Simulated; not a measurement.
**Charge state −1 of Si_Ga in GaN (F-43m)**

Wanted: the geometry of Si_Ga at charge −1 in GaN (F-43m), and the states that it brings. We take a cell of 54 host atoms with 1 Ga taken out and 1 Si put in.

Main program and level: unnamed code; plane-wave PAW DFT, r2SCAN; relaxation and single points of a defect supercell at fixed charge in a uniform background.

### 1. The starting structure

The cell holds 54 atoms: 26 Ga, 27 N and 1 Si. Cell: a = 9.542 Å, b = 9.542 Å, c = 9.542 Å, α = 60.0°, β = 60.0°, γ = 60.0°. It derives from GaN (space group F-43m). Nearest the centre at fractional (0.333, 0.667, 0.667): Si35 at 0.00 Å, N30 at 1.95 Å, N18 at 1.95 Å, N34 at 1.95 Å, N36 at 1.95 Å, Ga33 at 3.18 Å, Ga51 at 3.18 Å, Ga29 at 3.18 Å. The cell carries charge −1.

As a file:

```xyz
54
Lattice="0.0000 6.7473 6.7473 6.7473 0.0000 6.7473 6.7473 6.7473 0.0000" Properties=species:S:1:pos:R:3 pbc="T T T"
Ga    0.0000    0.0000    0.0000
N     1.1245    1.1245    1.1245
Ga    2.2491    2.2491    0.0000
N     3.3736    3.3736    1.1245
Ga    4.4982    4.4982    0.0000
N     5.6227    5.6227    1.1245
Ga    2.2491    0.0000    2.2491
N     3.3736    1.1245    3.3736
Ga    4.4982    2.2491    2.2491
N     5.6227    3.3736    3.3736
Ga    6.7473    4.4982    2.2491
N     7.8718    5.6227    3.3736
Ga    4.4982    0.0000    4.4982
N     5.6227    1.1245    5.6227
Ga    6.7473    2.2491    4.4982
N     7.8718    3.3736    5.6227
Ga    8.9964    4.4982    4.4982
N    10.1209    5.6227    5.6227
Ga    0.0000    2.2491    2.2491
N     1.1245    3.3736    3.3736
Ga    2.2491    4.4982    2.2491
N     3.3736    5.6227    3.3736
Ga    4.4982    6.7473    2.2491
N     5.6227    7.8718    3.3736
Ga    2.2491    2.2491    4.4982
N     3.3736    3.3736    5.6227
Ga    4.4982    4.4982    4.4982
N     5.6227    5.6227    5.6227
Ga    6.7473    6.7473    4.4982
N     7.8718    7.8718    5.6227
Ga    4.4982    2.2491    6.7473
N     5.6227    3.3736    7.8718
Ga    6.7473    4.4982    6.7473
N     7.8718    5.6227    7.8718
Si    8.9964    6.7473    6.7473
N    10.1209    7.8718    7.8718
Ga    0.0000    4.4982    4.4982
N     1.1245    5.6227    5.6227
Ga    2.2491    6.7473    4.4982
N     3.3736    7.8718    5.6227
Ga    4.4982    8.9964    4.4982
N     5.6227   10.1209    5.6227
Ga    2.2491    4.4982    6.7473
N     3.3736    5.6227    7.8718
Ga    4.4982    6.7473    6.7473
N     5.6227    7.8718    7.8718
Ga    6.7473    8.9964    6.7473
N     7.8718   10.1209    7.8718
Ga    4.4982    4.4982    8.9964
N     5.6227    5.6227   10.1209
Ga    6.7473    6.7473    8.9964
N     7.8718    7.8718   10.1209
Ga    8.9964    8.9964    8.9964
N    10.1209   10.1209   10.1209
```

Screening for the image-charge correction: ε∞ = 6.00, ε0 = 10.56, computed on the host (DFPT, PBEsol, on the r2SCAN cell), and a cell off the functional's own equilibrium shifts the ionic part.

The cell's shortest repeat is 9.5 Å.

The run is spin-polarised, with the moment locked to 2 μB.

### 2. Geometry, r2SCAN

Each atom starts 0.05 Å or so off its site in a random direction: a symmetric start keeps its symmetry, and would miss off-centre moves and Jahn–Teller distortions. Forces are taken on a 2×2×2 shifted mesh. The cell holds 1 electron more than the neutral one, with a uniform background that keeps it neutral on the whole. The moment is locked at 2 μB to get this spin state; other moments, where tried, are runs of their own.

qm1_M2.relax/input.yaml

```yaml
crystal:
  lattice:
    - [0.0, 6.74729083, 6.74729083]
    - [6.74729083, 0.0, 6.74729083]
    - [6.74729083, 6.74729083, 0.0]
  atoms:
    - { symbol: Ga, position: [0.0, 0.0, 0.0] }
    - { symbol: "N", position: [0.08333333, 0.08333333, 0.08333333] }
    - { symbol: Ga, position: [0.0, 0.0, 0.33333333] }
    - { symbol: "N", position: [0.08333333, 0.08333333, 0.41666667] }
    - { symbol: Ga, position: [0.0, 0.0, 0.66666667] }
    - { symbol: "N", position: [0.08333333, 0.08333333, 0.75] }
    - { symbol: Ga, position: [0.0, 0.33333333, 0.0] }
    - { symbol: "N", position: [0.08333333, 0.41666667, 0.08333333] }
    - { symbol: Ga, position: [0.0, 0.33333333, 0.33333333] }
    - { symbol: "N", position: [0.08333333, 0.41666667, 0.41666667] }
    - { symbol: Ga, position: [0.0, 0.33333333, 0.66666667] }
    - { symbol: "N", position: [0.08333333, 0.41666667, 0.75] }
    - { symbol: Ga, position: [0.0, 0.66666667, 0.0] }
    - { symbol: "N", position: [0.08333333, 0.75, 0.08333333] }
    - { symbol: Ga, position: [0.0, 0.66666667, 0.33333333] }
    - { symbol: "N", position: [0.08333333, 0.75, 0.41666667] }
    - { symbol: Ga, position: [0.0, 0.66666667, 0.66666667] }
    - { symbol: "N", position: [0.08333333, 0.75, 0.75] }
    - { symbol: Ga, position: [0.33333333, 0.0, 0.0] }
    - { symbol: "N", position: [0.41666667, 0.08333333, 0.08333333] }
    - { symbol: Ga, position: [0.33333333, 0.0, 0.33333333] }
    - { symbol: "N", position: [0.41666667, 0.08333333, 0.41666667] }
    - { symbol: Ga, position: [0.33333333, 0.0, 0.66666667] }
    - { symbol: "N", position: [0.41666667, 0.08333333, 0.75] }
    - { symbol: Ga, position: [0.33333333, 0.33333333, 0.0] }
    - { symbol: "N", position: [0.41666667, 0.41666667, 0.08333333] }
    - { symbol: Ga, position: [0.33333333, 0.33333333, 0.33333333] }
    - { symbol: "N", position: [0.41666667, 0.41666667, 0.41666667] }
    - { symbol: Ga, position: [0.33333333, 0.33333333, 0.66666667] }
    - { symbol: "N", position: [0.41666667, 0.41666667, 0.75] }
    - { symbol: Ga, position: [0.33333333, 0.66666667, 0.0] }
    - { symbol: "N", position: [0.41666667, 0.75, 0.08333333] }
    - { symbol: Ga, position: [0.33333333, 0.66666667, 0.33333333] }
    - { symbol: "N", position: [0.41666667, 0.75, 0.41666667] }
    - { symbol: Si, position: [0.33333333, 0.66666667, 0.66666667] }
    - { symbol: "N", position: [0.41666667, 0.75, 0.75] }
    - { symbol: Ga, position: [0.66666667, 0.0, 0.0] }
    - { symbol: "N", position: [0.75, 0.08333333, 0.08333333] }
    - { symbol: Ga, position: [0.66666667, 0.0, 0.33333333] }
    - { symbol: "N", position: [0.75, 0.08333333, 0.41666667] }
    - { symbol: Ga, position: [0.66666667, 0.0, 0.66666667] }
    - { symbol: "N", position: [0.75, 0.08333333, 0.75] }
    - { symbol: Ga, position: [0.66666667, 0.33333333, 0.0] }
    - { symbol: "N", position: [0.75, 0.41666667, 0.08333333] }
    - { symbol: Ga, position: [0.66666667, 0.33333333, 0.33333333] }
    - { symbol: "N", position: [0.75, 0.41666667, 0.41666667] }
    - { symbol: Ga, position: [0.66666667, 0.33333333, 0.66666667] }
    - { symbol: "N", position: [0.75, 0.41666667, 0.75] }
    - { symbol: Ga, position: [0.66666667, 0.66666667, 0.0] }
    - { symbol: "N", position: [0.75, 0.75, 0.08333333] }
    - { symbol: Ga, position: [0.66666667, 0.66666667, 0.33333333] }
    - { symbol: "N", position: [0.75, 0.75, 0.41666667] }
    - { symbol: Ga, position: [0.66666667, 0.66666667, 0.66666667] }
    - { symbol: "N", position: [0.75, 0.75, 0.75] }
  host:
    repeats: [3, 3, 3]
    atoms:
      - { symbol: Ga, position: [0.0, 0.0, 0.0] }
      - { symbol: "N", position: [0.25, 0.25, 0.25] }
total_charge: -1
basis:
  ecutwfc: 500
  xc_grid: 2
hamiltonian:
  xc: r2scan
  pseudopotentials: { kind: paw, paw: { folder: soft_1 } }
kpoints:
  mp_grid: { grid: [2, 2, 2], shift: [0.5, 0.5, 0.5] }
magnetization:
  spin_polarized: true
  initial_magnetization: 2
  spin_locking: { lock_magnetization: hard }
scf:
  occupations: { method: fixed }
  max_iter: 60
output:
  forces: true
  charged_corrections:
    epsilon: 6.0
    static_epsilon: 10.56
    defect_position: [0.333333, 0.666667, 0.666667]
relax:
  f_tol: 0.02
  max_steps: 80
  random_displacement: { amplitude: 0.05, seed: 5164 }
checkpoint:
  write: "../qm1_M2.relax.run"
  compress: false
  write_wavefunctions: true
  write_every: 100000
```

Run with:

```sh
> dft run input.yaml --threads 4 --pin off --max-ram 15073MiB --backend cpu --events-out ev --progress --plain --runs-dir out
```

Numbers of over 12 decimals in the logs are rounded to 6 here.

The program printed:

```text
[... repeated set-up lines and file paths are left out, and long positions are rounded to six places ...]
Warning: This run holds its total moment fixed (magnetization.spin_locking.lock_magnetization: hard) and mixes its density by anderson or broyden (scf.mixing.algorithm, typed or taken by auto). [...]
Engine: dft, aarch64-unknown-linux-gnu
Pseudopotentials: kind: paw
Pseudopotential: Ga, paw, valence charge 13, recommended cutoff 500 eV (meta_gga), soft_1/Ga.paw
Pseudopotential: N, paw, valence charge 5, recommended cutoff 500 eV (meta_gga), soft_1/N.paw
Pseudopotential: Si, paw, valence charge 4, recommended cutoff 500 eV (meta_gga), soft_1/Si.paw
Functional definition: r2SCAN
  parameter k0 = 0.174
  parameter k1 = 0.065
  parameter a1 = 4.9479
  exchange = r2scan_x(k0 = k0, k1 = k1, a1 = a1)
  correlation = r2scan_c
Crystal: 54 atoms, lattice volume = 614.353 Å³
Basis set: ecut = 500 eV, 15593 PW (Γ), exchange–correlation on 144×144×144 points (8 copies of the dense FFT grid, shifted against one another)
Bands: 294, of which v1, the nominal top of the filled ones, is band 239 counted from 1 (238 counted from 0)
Symmetry: 1 space group operations
k-points: 4 of 8 (time reversal used)
Non-local potential: Ga, projectors of the file, l = 0: 2, l = 1: 2, l = 2: 3, l = 3: 1
Non-local potential: N, projectors of the file, l = 0: 2, l = 1: 2, l = 2: 1
Non-local potential: Si, projectors of the file, l = 0: 2, l = 1: 2, l = 2: 1
PAW form: soft (Blöchl's): semilocal exchange-correlation on the pseudo side does not see the compensation charge
PAW frozen core: Ga, regenerated for the run's functional (the file was generated under x = pbe(κ = 0.804, μ = 0.219515), c = pbe(β = 0.066725))
PAW frozen core: N, regenerated for the run's functional (the file was generated under x = pbe(κ = 0.804, μ = 0.219515), c = pbe(β = 0.066725))
PAW frozen core: Si, regenerated for the run's functional (the file was generated under x = pbe(κ = 0.804, μ = 0.219515), c = pbe(β = 0.066725))
PAW one-centre angular grid: Ga, 590 points (default); XC on 160 Gauss nodes
PAW one-centre angular grid: N, 302 points (default); XC on 160 Gauss nodes
PAW one-centre angular grid: Si, 302 points (default); XC on 160 Gauss nodes
Initial density: superposition of atomic densities (chi_scale 0.1, normalization cell, long waves kept (reshape's long-wave potential 0.13 eV rms))
Starting moments: Σ|m| = 2 μB on 54 of 54 sites
Initial wavefunctions: pseudopotential atomic-orbital guess
Functional: x = r2scan, c = r2scan; τ floored in thin density (d = 2e-4 eV/Å³)
SCF iter   1: F=—  HF=-109606.796936 eV  |F-HF|=—  |Δ(HF+E_count)|=         —  Δρ=5.70e-2 (↑5.29e-2 ↓5.70e-2)  dr2=6.67e1  dr2_τ=1.98e0  dr2_m=9.90e-2  M=2.000 μB ∫|m|=2.071 μB  β_m=1.20  ethr=3.10e-3  ⟨swp⟩=4.0  Hψ=6360  notcnv=0  defer=390
preconditioner: auto → Resta (q_TF=auto, 2.617 Å⁻¹)  ε∞=4.4  [insulator: Δε(μ)=0.121 eV  Ē_g=17.689 eV  n_scr=168 (ndim 8)  ℏωp=32.8 eV  f_vac=0.000  ε∞_Penn≈4.4]
spin=Collinear: Resta preconditioning applied to the charge; magnetization (m = ρ↑ − ρ↓) channel mixes plain (no charge-response kernel on spin).
SCF iter   2: F=—  HF=-109596.321059 eV  |F-HF|=—  |Δ(HF+E_count)|=    1.05e1  Δρ=3.50e-2 (↑3.50e-2 ↓3.41e-2)  dr2=2.27e1  dr2_τ=1.03e-1  dr2_m=6.66e-3  M=2.000 μB ∫|m|=2.075 μB  β_m=1.20  ethr=3.10e-3  ⟨swp⟩=2.0  Hψ=3846  notcnv=0  defer=408  κ⁻¹=1.0e0(r=1)
SCF iter   3: F=—  HF=-109594.884724 eV  |F-HF|=—  |Δ(HF+E_count)|=    1.44e0  Δρ=1.73e-2 (↑1.64e-2 ↓1.73e-2)  dr2=3.66e0  dr2_τ=2.20e-2  dr2_m=6.35e-3  M=2.000 μB ∫|m|=2.041 μB  β_m=1.20  ethr=3.10e-3  ⟨swp⟩=2.6  Hψ=3894  notcnv=0  defer=407  κ⁻¹=8.0e-2(r=2)
SCF iter   4: F=—  HF=-109594.968089 eV  |F-HF|=—  |Δ(HF+E_count)|=   8.34e-2  Δρ=9.78e-3 (↑9.78e-3 ↓9.44e-3)  dr2=1.17e0  dr2_τ=1.15e-2  dr2_m=9.65e-4  M=2.000 μB ∫|m|=2.038 μB  β_m=1.20  ethr=7.66e-4  ⟨swp⟩=2.1  Hψ=2598  notcnv=0  defer=416  κ⁻¹=1.0e-2(r=3)
SCF iter   5: F=—  HF=-109594.922848 eV  |F-HF|=—  |Δ(HF+E_count)|=   4.52e-2  Δρ=1.96e-3 (↑1.96e-3 ↓1.72e-3)  dr2=6.56e-2  dr2_τ=4.78e-4  dr2_m=1.31e-3  M=2.000 μB ∫|m|=2.044 μB  β_m=1.20  ethr=2.45e-4  ⟨swp⟩=2.9  Hψ=3103  notcnv=0  defer=423  κ⁻¹=8.3e-4(r=4)
SCF iter   6: F=—  HF=-109594.946345 eV  |F-HF|=—  |Δ(HF+E_count)|=   2.35e-2  Δρ=1.58e-3 (↑1.38e-3 ↓1.58e-3)  dr2=2.67e-2  dr2_τ=1.66e-4  dr2_m=1.75e-4  M=2.000 μB ∫|m|=2.049 μB  β_m=1.20  ethr=1.37e-5  ⟨swp⟩=3.0  Hψ=3102  notcnv=0  defer=424  κ⁻¹=3.5e-4(r=5)
SCF iter   7: F=—  HF=-109594.965640 eV  |F-HF|=—  |Δ(HF+E_count)|=   1.93e-2  Δρ=7.76e-4 (↑7.76e-4 ↓7.08e-4)  dr2=5.98e-3  dr2_τ=3.10e-5  dr2_m=6.13e-5  M=2.000 μB ∫|m|=2.047 μB  β_m=1.20  ethr=5.58e-6  ⟨swp⟩=2.8  Hψ=3890  notcnv=0  defer=424  κ⁻¹=4.5e-5(r=6)
SCF iter   8: F=—  HF=-109594.968905 eV  |F-HF|=—  |Δ(HF+E_count)|=   3.27e-3  Δρ=2.62e-4 (↑2.18e-4 ↓2.62e-4)  dr2=9.35e-4  dr2_τ=5.68e-6  dr2_m=1.55e-5  M=2.000 μB ∫|m|=2.045 μB  β_m=1.20  ethr=1.25e-6  ⟨swp⟩=2.5  Hψ=4280  notcnv=0  defer=424  κ⁻¹=1.7e-5(r=7)
SCF iter   9: F=—  HF=-109594.968952 eV  |F-HF|=—  |Δ(HF+E_count)|=   4.64e-5  Δρ=9.22e-5 (↑8.49e-5 ↓9.22e-5)  dr2=1.04e-4  dr2_τ=1.05e-6  dr2_m=4.66e-6  M=2.000 μB ∫|m|=2.046 μB  β_m=1.20  ethr=1.96e-7  ⟨swp⟩=2.4  Hψ=3883  notcnv=0  defer=424  κ⁻¹=3.8e-6(r=8)
[...]
relax step   7: F+E_penalty+E_count = -109596.97932143 eV  Δ(F+E_penalty+E_count) = +4.462e-4 eV  max|allowed force component| = 6.196e-2 eV/Å  Δτ_max = 0.0110 Å  (8 SCF iters, rejected (line search))
[...]
relax step   8: F+E_penalty+E_count = -109596.98015307 eV  Δ(F+E_penalty+E_count) = -3.855e-4 eV  max|allowed force component| = 1.969e-3 eV/Å  Δτ_max = 0.0044 Å  (8 SCF iters, accepted)
NSCF: frozen V_eff on 4 k-points
the band table was solved once a step of the walk had ended and its energy, with any forces and stress, was formed, with the checks that follow a solve (9272 applications of the Hamiltonian). They found nothing against the state; [...]
iter 1 solved again at ethr=3.30e-12 eV; its pass at ethr=3.10e-3 eV (dr2=1.58e-8 eV) is discarded
SCF iter   1: F=—  HF=-109596.980153 eV  |F-HF|=—  |Δ(HF+E_count)|=         —  Δρ=9.36e-7 (↑9.36e-7 ↓9.18e-7)  dr2=1.58e-8  dr2_τ=8.25e-11  dr2_m=3.27e-11  M=2.000 μB ∫|m|=2.066 μB  β_m=1.20  ethr=3.30e-12  ⟨swp⟩=2.0  Hψ=8439  notcnv=0
SCF iter   2: F=-109596.980153 eV  HF=-109596.980153 eV  |F-HF|=1.41e-8  |Δ(HF+E_count)|=   1.40e-8  Δρ=7.28e-7 (↑7.17e-7 ↓7.28e-7)  dr2=9.64e-9  dr2_τ=4.70e-11  dr2_m=2.68e-12  M=2.000 μB ∫|m|=2.066 μB  ethr=3.30e-12  ⟨swp⟩=2.0  Hψ=4296  notcnv=0
SCF 9 converged in 2 iterations: F = -109596.980153 eV  dr2 = 9.64e-9
NSCF: frozen V_eff on 4 k-points
the band table was solved once a step of the walk had ended and its energy, with any forces and stress, was formed, with the checks that follow a solve (7162 applications of the Hamiltonian). They found nothing against the state; [...]
SCF converged after 2 iterations
Stability not checked: this state was not tested for a lower state beside it, because the mixer in use, unlike msr1, does not test its closes by its own steps (another_mixer; see scf.mixing.algorithm and scf.lower_state_search)
Magnetization: 2.0000 μB (240.0000 up, 238.0000 down)
Absolute magnetization: 2.0276 μB (∫|ρ↑−ρ↓|, with the PAW one-centre terms)
Spin contamination: 0.0013 ħ² per cell (⟨S²⟩ above its minimum at these occupations)
Per-site moments (μB) at R_I (Å): [(0.0044369, 0.802862), (0.019816, 0.801726), (0.00420349, 0.801999), [... 51 left out ...]
Free energy (F): -109596.980153 eV
Harris-Foulkes:  -109596.980153 eV  (|F-HF|=1.41e-8)
Internal energy: -109596.980153 eV  (E = F + TS)
E sigma→0 (E₀):  -109596.980153 eV
Fermi energy:    12.888067 (↑ 13.597376, ↓ 9.268247) eV
--- Per-component energies (eV) ---
  E_band       = -396.418901
  E_kinetic    = 6442.654579
  E_local      = -37497.130880  (includes V_loc(G=0)·N_el)
  E_nonlocal   = -1323.405455
  E_hartree    = 23669.167514
  E_xc         = -3135.813435
  E_vxc        = -3792.961054  (∫ρ·V_xc dr)
  E_paw        = -56321.370594  (= ΣΔE_a)
  E_vpaw       = -11770.899824  (= ΣTr[D̂ρ^β])
  E_aug_tail   = 0.000493  (compensation charges beyond the density's cutoff)
  E_vtau       = 206.987919  (kinetic-family band-sum trace: ∫τ·v_τ [+ j·A + Jᵃ·Aᵃ] dr)
  E_ewald      = -41413.227993
  E_core_change = -17.854382  (= ΣΔE_core)
  E_smearing   = -0.000000  (= −TS)
  E_closure    = 0.000000  (closes the sum)
  E_deformation_potential = -18.004581  (in the stress; not in F)
  Σ components = -109596.980153   (vs F -109596.980153, Δ=0.00e0)
--- Forces (eV/Å), atoms counted from 1 ---
  atom   1  Ga    -0.00015936    -0.00004338    -0.00088912
  atom   2  N      0.00001921    -0.00049366     0.00017461
  [... 14 atoms left out ...]
  atom  17  Ga     0.00038108    -0.00042468     0.00033077
  atom  18  N      0.00001830     0.00047753    -0.00071885
  [... 6 atoms left out ...]
  atom  25  Ga     0.00052519     0.00007994    -0.00048121
  [... 3 atoms left out ...]
  atom  29  Ga     0.00003773     0.00135615    -0.00015865
  atom  30  N      0.00128419    -0.00065603     0.00114562
  [... 2 atoms left out ...]
  atom  33  Ga     0.00033938    -0.00066818     0.00035606
  atom  34  N     -0.00014796     0.00064462    -0.00021791
  atom  35  Si    -0.00189265     0.00067112    -0.00163887
  atom  36  N      0.00077810    -0.00069476     0.00081477
  [... 10 atoms left out ...]
  atom  47  Ga    -0.00024720     0.00013604     0.00032791
  [... 7 atoms left out ...]
  max |Σ_I F_I| component: 5.60e-3 eV/Å
--- Charged-cell corrections in eV (Makov–Payne, q = -1.000 e, ε = 10.560) ---
  F (periodic)     = -109596.980153  (uncorrected; the corrections below are reported, never added to it)
  E_corr1          = +0.231646  (monopole, q²α_M/2εL)
  F Makov-Payne    = -109596.748507  (F + E_corr1; no measured alignment; for a localised charge, not one spread in a band: unchecked)
  no potential alignment in this run, which stands beside a crystal: run the host's input off dft write-host-input, and read the two finished runs by dft place-levels (neither reads a slab, a wire or a sheet, whose cell leaves a vacuum)
--- Band table (eV; the first three rows and the last of 8) ---
  k-point 0 ↑: bands = ["-7.6373", "-7.0785", "-6.7825", "-6.6492", [... 286 left out ...] "18.9279", "19.7143", "19.7629", "19.7629"]
  k-point 1 ↑: bands = ["-7.5659", "-7.0578", "-6.9018", "-6.7644", [... 286 left out ...] "18.9283", "19.0916", "19.4559", "19.4662"]
  [... further k-points left out ...]
--- Relaxed structure (8 steps of the walk, 7 accepted, 0 SCFs on fresh bases) ---
  F+E_penalty+E_count = -109596.98015307 eV   max|allowed force component| = 1.969e-3 eV/Å
  atoms:
    - { symbol: Ga, position: [0.001018, -0.000487, -0.000208] }
    - { symbol: N, position: [0.083466, 0.083248, 0.083539] }
    [... 14 atoms left out ...]
    - { symbol: Ga, position: [0.002595, 0.665263, 0.665558] }
    - { symbol: N, position: [0.105075, 0.742392, 0.742668] }
    [... 6 atoms left out ...]
    - { symbol: Ga, position: [0.334081, 0.334053, -0.000119] }
    [... 3 atoms left out ...]
    - { symbol: Ga, position: [0.333114, 0.334748, 0.665544] }
    - { symbol: N, position: [0.410232, 0.437221, 0.742663] }
    [... 2 atoms left out ...]
    - { symbol: Ga, position: [0.333127, 0.665262, 0.335027] }
    - { symbol: N, position: [0.410236, 0.742390, 0.437507] }
    - { symbol: Si, position: [0.333575, 0.665734, 0.666009] }
    - { symbol: N, position: [0.410027, 0.742154, 0.742462] }
    [... 10 atoms left out ...]
    - { symbol: Ga, position: [0.667452, 0.334054, 0.666509] }
    [... 7 atoms left out ...]
```

It took 19 min on 4 threads of Arm Neoverse V1, shared host; peak memory 6 GiB; 72 min of CPU time.

The steps of the relaxation:

```tsv
step	energy less that of the first step (eV)	largest force component (eV/Å)
1	0.0000	2.2966
2	-1.3070	1.4681
3	-1.9813	0.3241
4	-2.0067	0.1116
5	-2.0103	0.0268
6	-2.0106	0.0406
7	-2.0101	0.0620
8	-2.0110	0.0020
```

Relaxation step 7 was tried and not accepted.

The atoms that moved most (Å, from the sites as typed, ahead of the random displacement, the mean shift of all atoms taken out):

```tsv
atom	dx	dy	dz	length
N36	-0.101	-0.101	-0.101	0.175
N30	0.092	-0.098	0.092	0.163
N34	0.092	0.092	-0.098	0.163
N18	-0.098	0.092	0.092	0.163
Ga29	0.005	-0.014	0.005	0.016
Ga33	0.005	0.005	-0.014	0.016
Ga17	-0.014	0.005	0.005	0.016
Si35	-0.008	-0.008	-0.008	0.013
```

The largest force component ends at 0.0020 eV/Å, within the tolerance of 0.02 eV/Å. The energy fell by 2.01 eV, counted from the randomly displaced start.

Neighbours of Si35 at the end:

```tsv
atom	distance (Å)
N18	1.780
N34	1.780
N30	1.780
N36	1.787
Ga17	3.163
Ga33	3.163
Ga29	3.163
Ga5	3.175
Ga21	3.175
Ga13	3.175
Ga51	3.175
Ga25	3.175
Ga47	3.175
Ga31	3.186
Ga23	3.186
Ga53	3.186
```

[end of part 1 of 2]

[Logs are printed without paths, hosts, clocks, repeated set-up lines and the standing remarks that a program may print on its own settings, such as how far it seeks lower states.]

[Hosts, paths, dates, database ids (printed as entryN), source tags and the programs' standing remarks are cut or masked in the printed files.]

[A defect's name tells the site on which it was built; relaxed atoms can leave that site.]

[For some hosts the program warned that the k-mesh of the response run may be too coarse for force constants and the static dielectric constant; such warnings are not shown here.]
